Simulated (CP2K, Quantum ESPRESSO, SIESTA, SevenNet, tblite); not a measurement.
# Counterpoise by hand: twisted graphene bilayer, 27.80° (52 atoms), CP2K double zeta, PBE+D3(BJ)

The cell holds 52 atoms (52 C). Recipe: graphene (a = 2.46 Å) under graphene (a = 2.46 Å), bilayer, commensurate cell of 13 unit cells a layer, twist 27.80 deg; facing planes 3.53 Å apart as built; 12 Å of vacuum; minimised with a classical potential.

Calculated with CP2K 2026.2: PBE+D3(BJ); DZVP-UZH, GTH-PBE potentials, 450 Ry; k-points Γ. All runs use one cell and frozen positions; the face is 68.13 Å².

```
                                              run  free energy (eV)
                                       whole cell         -8061.389
                                 lower part alone         -4030.041
                                 upper part alone         -4030.041
lower part, with the upper part's basis functions         -4030.075
upper part, with the lower part's basis functions         -4030.075
```

Task: Find the interaction energy per area with and without counterpoise, and the basis set superposition error of each part.

**Working.**

Uncorrected: -8061.389 − (-4030.041) − (-4030.041) = -1.307 eV, or -19.2 meV/Å².

The added functions change the lower part by -4030.075 − (-4030.041) = -0.034 eV and the upper part by -4030.075 − (-4030.041) = -0.034 eV, both downwards, as a larger basis should.

Counterpoise: -8061.389 − (-4030.075) − (-4030.075) = -1.239 eV, or -18.2 meV/Å².

A plane-wave run of the same three cells (Quantum ESPRESSO, PBE+D3(BJ); plane waves, SSSP efficiency, 45/360 Ry; k-points Γ), whose basis doesn't follow the atoms, gives -1.234 eV, or -18.1 meV/Å². The uncorrected value lies 1.1 meV/Å² from it and the corrected one 0.1, on the same side.

Limits: the two programs also differ in potentials, and the geometry isn't a DFT minimum.

Measured cost of this study's runs, whether or not they are used above (C), on shared hosts:

| program | run | level | atoms | k-mesh | basis | hardware | runs | wall time |
| --- | --- | --- | --- | --- | --- | --- | --- | --- |
| Quantum ESPRESSO's pw.x | SCF | PBE+D3(BJ) | 52 | 1×1×1 | – | 2 MPI ranks of Arm Neoverse V2 | 1 | 90 s |
| Quantum ESPRESSO's pw.x | SCF | PBE+D3(BJ) | 26 | 1×1×1 | – | 2 MPI ranks of Arm Neoverse V2 | 2 | 50 s each |
| Quantum ESPRESSO's pw.x | SCF | PBE | 52 | 1×1×1 | – | 2 MPI ranks of Arm Neoverse V2 | 1 | 84 s |
| Quantum ESPRESSO's pw.x | SCF | PBE | 26 | 1×1×1 | – | 2 MPI ranks of Arm Neoverse V2 | 2 | 46 to 48 s each |

[Logs are printed without paths, hosts, clocks, repeated set-up lines and the standing remarks that a program may print on its own settings, such as how far it seeks lower states.]

[Hosts, paths, dates, database ids (printed as entryN), source tags and the programs' standing remarks are cut or masked in the printed files.]

[This study's Quantum ESPRESSO runs used version 7.5.]
